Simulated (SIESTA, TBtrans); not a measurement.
# Green-function transport: 9 atomic layers of ZnSe(001), Se-terminated, between Fe(100) leads (relaxed at zero bias, lead layers held), part 2 of 4

Which level of theory is enough for the transmission of 9 atomic layers of ZnSe(001), Se-terminated, between Fe(100) leads (relaxed at zero bias, lead layers held)? The current runs along the third cell vector; the first and last atoms are layers of the leads.

SIESTA 5.4.2 and TBtrans 5.4.2; PBE, numerical atomic orbitals (DZP), PseudoDojo norm-conserving files converted to PSML; other levels are named step by step (the session's first sound run).

So far. Step 2 (Relaxation with the leads held): The path lists 8 of the run's 9 geometries; the energy of the last one is missing from the table. From the first geometry to the last the energy changes by -0.115 eV. Step 3 (Bulk run of the lead): SIESTA lists orbital radii in bohr. The longest on the lead's atoms, 6.58 bohr, is 3.48 Å, so two such orbitals overlap up to 6.96 Å; the nearest atoms of layers two apart are 10.11 Å apart.

## (4) Self-consistent junction, 0 V, case PBE, DZP, periodic

This step: PBE, numerical atomic orbitals (DZP), PseudoDojo norm-conserving files converted to PSML; periodic run of the junction (SIESTA 5.4.2).

System of this step: 9 atomic layers of ZnSe(001), Se-terminated, between Fe(100) leads as built, then relaxed. The cell holds 43 atoms: 34 Fe, 5 Se and 4 Zn. Its edges and angles: a = 4.002 Å, b = 4.002 Å, c = 37.584 Å, α = 90.0°, β = 90.0°, γ = 90.0°. Regions: left electrode layer, 12 atoms (12 Fe); scattering region, 19 atoms (10 Fe, 5 Se and 4 Zn); right electrode layer, 12 atoms (12 Fe). The structure's axis is c.

The junction runs as a periodic cell, and its Hamiltonian is saved for the transmission.

File DEV.fdf:

```
SystemLabel DEV
NumberOfAtoms 43
NumberOfSpecies 3
%block ChemicalSpeciesLabel
  1 26 Fe
  2 34 Se
  3 30 Zn
%endblock ChemicalSpeciesLabel
LatticeConstant 1.0 Ang
%block LatticeVectors
  4.002224 0.000000 0.000000
  0.000000 4.002224 0.000000
  0.000000 0.000000 37.583970
%endblock LatticeVectors
AtomicCoordinatesFormat Ang
%block AtomicCoordinatesAndAtomicSpecies
  0.000000 0.000000 0.707500 1
  2.001112 2.001112 0.707500 1
  2.001112 0.000000 2.122500 1
  0.000000 2.001112 2.122500 1
  0.000000 0.000000 3.537500 1
  2.001112 2.001112 3.537500 1
  2.001112 0.000000 4.952500 1
  0.000000 2.001112 4.952500 1
  0.000000 0.000000 6.367500 1
  2.001112 2.001112 6.367500 1
  2.001112 0.000000 7.782500 1
  0.000000 2.001112 7.782500 1
  -0.000000 -0.000000 9.161392 1
  2.001112 2.001112 9.172107 1
  2.001112 -0.000000 10.553840 1
  0.000000 2.001112 10.635378 1
  -0.000000 0.000000 12.293785 2
  2.001112 0.000000 13.803257 3
  2.001112 2.001112 15.209587 2
  0.000000 2.001112 16.645211 3
  0.000000 -0.000000 18.083360 2
  2.001112 0.000000 19.522650 3
  2.001112 2.001112 20.959027 2
  -0.000000 2.001112 22.365798 3
  0.000000 0.000000 23.877209 2
  2.001112 0.000000 25.544329 1
  -0.000000 2.001112 25.628856 1
  0.000000 0.000000 27.022360 1
  2.001112 2.001112 27.014177 1
  2.001112 0.000000 28.410530 1
  0.000000 2.001112 28.411640 1
  0.000000 0.000000 29.801470 1
  2.001112 2.001112 29.801470 1
  2.001112 0.000000 31.216470 1
  0.000000 2.001112 31.216470 1
  0.000000 0.000000 32.631470 1
  2.001112 2.001112 32.631470 1
  2.001112 0.000000 34.046470 1
  0.000000 2.001112 34.046470 1
  0.000000 0.000000 35.461470 1
  2.001112 2.001112 35.461470 1
  2.001112 0.000000 36.876470 1
  0.000000 2.001112 36.876470 1
%endblock AtomicCoordinatesAndAtomicSpecies
%block DM.InitSpin
  1 2.50
  2 2.50
  3 2.50
  4 2.50
  5 2.50
  6 2.50
  7 2.50
  8 2.50
  9 2.50
  10 2.50
  11 2.50
  12 2.50
  13 2.50
  14 2.50
  15 2.50
  16 2.50
  26 2.50
  27 2.50
  28 2.50
  29 2.50
  30 2.50
  31 2.50
  32 2.50
  33 2.50
  34 2.50
  35 2.50
  36 2.50
  37 2.50
  38 2.50
  39 2.50
  40 2.50
  41 2.50
  42 2.50
  43 2.50
%endblock DM.InitSpin
XC.Functional GGA
XC.Authors PBE
PAO.BasisSize DZP
PAO.EnergyShift 0.01 Ry
PAO.SplitNorm 0.15
Mesh.Cutoff 300 Ry
ElectronicTemperature 300 K
Spin polarized
MaxSCFIterations 200
SCF.MustConverge true
SCF.DM.Tolerance 0.0001
SCF.H.Tolerance 0.001 eV
SCF.Mixer.Method Pulay
SCF.Mixer.Weight 0.05
SCF.Mixer.History 10
WriteMullikenPop 1
%block kgrid.MonkhorstPack
  6 0 0 0.0
  0 6 0 0.0
  0 0 2 0.0
%endblock kgrid.MonkhorstPack
%block TS.Elecs
  Left
  Right
%endblock TS.Elecs
%block TS.Elec.Left
  HS ELEC.TSHS
  DM-init bulk
  chemical-potential Left
  semi-inf-direction -A3
  electrode-position 1
  bulk true
  Eta 0.0001 eV
  Out-of-core true
  tbt.Out-of-core false
%endblock TS.Elec.Left
%block TS.Elec.Right
  HS ELEC.TSHS
  DM-init bulk
  chemical-potential Right
  semi-inf-direction +A3
  electrode-position end -1
  bulk true
  Eta 0.0001 eV
  Out-of-core true
  tbt.Out-of-core false
%endblock TS.Elec.Right
%block TS.ChemPots
  Left
  Right
%endblock TS.ChemPots
%block TS.ChemPot.Left
  mu V/2
  contour.eq
    begin
      C-Left
      T-Left
    end
%endblock TS.ChemPot.Left
%block TS.Contour.C-Left
  part circle
  from -150.0 eV + V/2 to -10 kT + V/2
  points 40
  method g-legendre
%endblock TS.Contour.C-Left
%block TS.Contour.T-Left
  part tail
  from prev to inf
  points 10
  method g-fermi
%endblock TS.Contour.T-Left
%block TS.ChemPot.Right
  mu -V/2
  contour.eq
    begin
      C-Right
      T-Right
    end
%endblock TS.ChemPot.Right
%block TS.Contour.C-Right
  part circle
  from -150.0 eV - V/2 to -10 kT - V/2
  points 40
  method g-legendre
%endblock TS.Contour.C-Right
%block TS.Contour.T-Right
  part tail
  from prev to inf
  points 10
  method g-fermi
%endblock TS.Contour.T-Right
TS.Elecs.Neglect.Principal true
TS.Contours.Eq.Pole 2.5 eV
%block TS.Contours.nEq
  neq
%endblock TS.Contours.nEq
%block TS.Contour.nEq.neq
  part line
  from -|V|/2 - 5 kT to |V|/2 + 5 kT
  delta 0.02 eV
  method mid-rule
%endblock TS.Contour.nEq.neq
Diag.ParallelOverK true
SaveElectrostaticPotential true
DM.UseSaveDM true
SolutionMethod diagon
TS.HS.Save true
```

The run is started by

```
OMP_NUM_THREADS=1 mpirun -n 4 siesta DEV.fdf > periodic.scf0.out
```

Output:

```text
[set-up: chosen lines alone; mixer, timer, moment and ruler lines and repeats of a warning are left out throughout]
                           *  WELCOME TO SIESTA  *
reinit: Reading from file DEV.fdf
reinit: System Label: DEV
Semicore shell(s) with  8 electrons included in the valence for Fe
Semicore shell(s) with 10 electrons included in the valence for Se
Semicore shell(s) with  8 electrons included in the valence for Zn
# WARNING: This information might be incomplete!
siesta: System type = bulk
initatomlists: Number of atoms, orbitals, and projectors:     43   812   774
redata: Spin configuration                          = collinear
redata: Mesh Cutoff                                 =   300.0000 Ry
redata: Max. number of SCF Iter                     =      200
Total number of electrons:   704.000000
siesta: k-grid: Number of k-points = 46
Attempting to read DM from file... Failed...
InitMesh: MESH = 48 x 48 x 400 = 921600
InitMesh: Mesh cutoff (required, used) =   300.000   313.052 Ry
[...]
iscf     Eharris(eV)        E_KS(eV)     FreeEng(eV)     dDmax    Ef(eV) dHmax(eV)
   scf:    1  -110850.542478  -140432.097702  -140432.273252  0.701788 -1.235646914.580277
   scf:    2  1949824.869883   489686.672954   489686.636807 64.964692  7.905825**********
   scf:    3  -109346.895483  -130602.216647  -130602.337757 61.859033  0.762644641.900896
   scf:    4   -96375.398162  -136794.491566  -136794.610430  0.988925 -0.381756**********
   scf:    5  -145185.763336  -143224.030146  -143224.136700  0.438935 -0.599749832.609153
   scf:    6  -157403.132170  -152797.930816  -152798.053304  0.648835 -1.211237308.028998
   scf:    7  -151182.624884  -154416.893931  -154416.963395  1.728309 -1.932636166.495764
   scf:    8  -154789.241634  -154683.745346  -154683.821670  0.191016 -2.123170129.218155
   scf:    9  -154963.975756  -155101.257088  -155101.342757  0.314195 -2.467300 29.749582
   scf:   10  -153731.129586  -154712.561527  -154712.639382  0.320021 -2.875172140.734945
   scf:   11  -153926.531118  -154941.850548  -154941.942840  0.353391 -3.964125 94.550907
   scf:   12  -154923.777043  -154934.615113  -154934.704668  0.017841 -4.010200 98.208703
   scf:   13  -154931.216732  -155129.489631  -155129.585788  0.276430 -3.983195 39.490958
   scf:   14  -155137.780996  -155135.168343  -155135.264363  0.030866 -3.769382 37.571337
   scf:   15  -155142.965320  -155142.249916  -155142.348546  0.047890 -3.940136 34.369128
   scf:   16  -155149.421446  -155146.238545  -155146.337508  0.016203 -3.900100 31.321549
   scf:   17  -155148.599173  -155160.042651  -155160.151699  0.061931 -3.595418  7.743611
   scf:   18  -155158.354802  -155160.011724  -155160.123065  0.041496 -3.549843 11.726967
   scf:   19  -155161.096634  -155160.626691  -155160.737048  0.006392 -3.531266  9.929055
   scf:   20  -155160.817507  -155162.427076  -155162.530809  0.040726 -3.580017  3.442931
   scf:   21  -155162.597585  -155162.660027  -155162.765020  0.017999 -3.567647  0.788668
   scf:   22  -155162.719304  -155162.694321  -155162.798348  0.004299 -3.569432  0.588228
   scf:   23  -155162.739050  -155162.721908  -155162.824788  0.005132 -3.562689  0.299286
   scf:   24  -155162.733437  -155162.728137  -155162.830546  0.002266 -3.562625  0.460783
[... further lines left out ...]
   scf:   34  -155162.810829  -155162.809848  -155162.905203  0.002175 -3.570377  0.082459
   scf:   35  -155162.810581  -155162.810260  -155162.905463  0.000661 -3.570083  0.030868
   scf:   36  -155162.811037  -155162.810660  -155162.905715  0.001116 -3.569909  0.041171
   scf:   37  -155162.811452  -155162.811052  -155162.905934  0.001115 -3.569733  0.035064
   scf:   38  -155162.811750  -155162.811396  -155162.906082  0.001146 -3.569620  0.030715
   scf:   39  -155162.811790  -155162.811591  -155162.906155  0.000674 -3.569540  0.027841
   scf:   40  -155162.812109  -155162.811844  -155162.906227  0.000908 -3.569318  0.021995
   scf:   41  -155162.812261  -155162.812054  -155162.906321  0.000847 -3.569102  0.015734
   scf:   42  -155162.812051  -155162.812053  -155162.906324  0.000048 -3.569107  0.010919
   scf:   43  -155162.812260  -155162.812157  -155162.906337  0.000438 -3.569019  0.013953
   scf:   44  -155162.812269  -155162.812214  -155162.906377  0.000272 -3.568933  0.009925
   scf:   45  -155162.812291  -155162.812253  -155162.906420  0.000239 -3.568826  0.013819
   scf:   46  -155162.812480  -155162.812366  -155162.906457  0.000533 -3.568681  0.007503
   scf:   47  -155162.812628  -155162.812496  -155162.906482  0.000587 -3.568521  0.005368
   scf:   48  -155162.812574  -155162.812535  -155162.906491  0.000172 -3.568470  0.004599
   scf:   49  -155162.812806  -155162.812668  -155162.906521  0.000675 -3.568305  0.005561
   scf:   50  -155162.812735  -155162.812701  -155162.906533  0.000217 -3.568290  0.005000
   scf:   51  -155162.812780  -155162.812740  -155162.906545  0.000258 -3.568249  0.003044
   scf:   52  -155162.812783  -155162.812761  -155162.906549  0.000128 -3.568251  0.002716
   scf:   53  -155162.812865  -155162.812813  -155162.906555  0.000253 -3.568308  0.002369
   scf:   54  -155162.812871  -155162.812842  -155162.906560  0.000187 -3.568360  0.001671
   scf:   55  -155162.812816  -155162.812829  -155162.906560  0.000051 -3.568438  0.001373
   scf:   56  -155162.812868  -155162.812848  -155162.906561  0.000095 -3.568436  0.001382
   scf:   57  -155162.812859  -155162.812854  -155162.906562  0.000051 -3.568485  0.000971
SCF Convergence by DM+H criterion
max |DM_out - DM_in|         :     0.0000506223
max |H_out - H_in|      (eV) :     0.0009712921
SCF cycle converged after 57 iterations
[...]
siesta: E_KS(eV) =          -155162.8129
[...]
Max    0.387178    constrained
[...]
[... cut ...]
[...]
siesta: Final energy (eV):
siesta:  Band Struct. =  -25775.493673
siesta:       Kinetic =   74145.832486
siesta:       Hartree =  190296.066539
siesta:         Edftu =       0.000000
siesta:       Eso     =       0.000000
siesta:    Ext. field =       0.000000
siesta:         Exch. =  -21023.845795
siesta:         Corr. =   -1189.016067
siesta:     Bulk bias =       0.000000
siesta:   Exch.-corr. =  -22212.861863
siesta:  Ion-electron = -458900.603694
siesta:       Ion-ion =   61508.753679
siesta:       Ekinion =       0.000000
siesta: D3 dispersion =       0.000000
siesta:         Total = -155162.812854
siesta:         Fermi =      -3.568485
[...]
WARNING: BASIS_ENTHALPY and BASIS_HARRIS_ENTHALPY files are deprecated. They will be removed in future releases.
[...]
Job completed
Job completed
```

Elapsed: 87 min, on 4 MPI ranks of Intel Xeon Platinum 8259CL at 2.50GHz (Skylake/Cascade Lake), shared host; peak memory 1.8 GiB.

Numbers from this step:

| Property | Result |
| --- | --- |
| free energy | -155162.9066 eV |
| Fermi energy | -3.568 eV |
| orbitals | 812 |

Mulliken moment by element, in μB:

```
element  atoms  mean  spread (r.m.s.)  least  largest
     Fe     34  2.33             0.22   2.19     2.93
     Se      5  0.02             0.02   0.01     0.04
     Zn      4  0.02             0.02   0.01     0.04
```

The atoms farthest from the mean of their element:

```
atom        x, y, z (Å)  Mulliken moment (μB)
Fe26  2.00, 0.00, 25.54                  2.93
Fe16  0.00, 2.00, 10.64                  2.92
Fe27  0.00, 2.00, 25.63                  2.87
Fe15  2.00, 0.00, 10.55                  2.87
Fe42  2.00, 0.00, 36.88                  2.19
Fe43  0.00, 2.00, 36.88                  2.19
 Fe3   2.00, 0.00, 2.12                  2.21
Fe29  2.00, 2.00, 27.01                  2.46
```

This run is periodic; the leads' self-energies come in only at the next step.

(Part 2 of 4 ends here.)

[Logs are printed without paths, hosts, clocks, repeated set-up lines and the standing remarks that a program may print on its own settings, such as how far it seeks lower states.]

[Hosts, paths, dates, database ids (printed as entryN), source tags and the programs' standing remarks are cut or masked in the printed files.]

[The hand estimate by Mott's formula is printed only where it lies within 25 % of the full integral.]
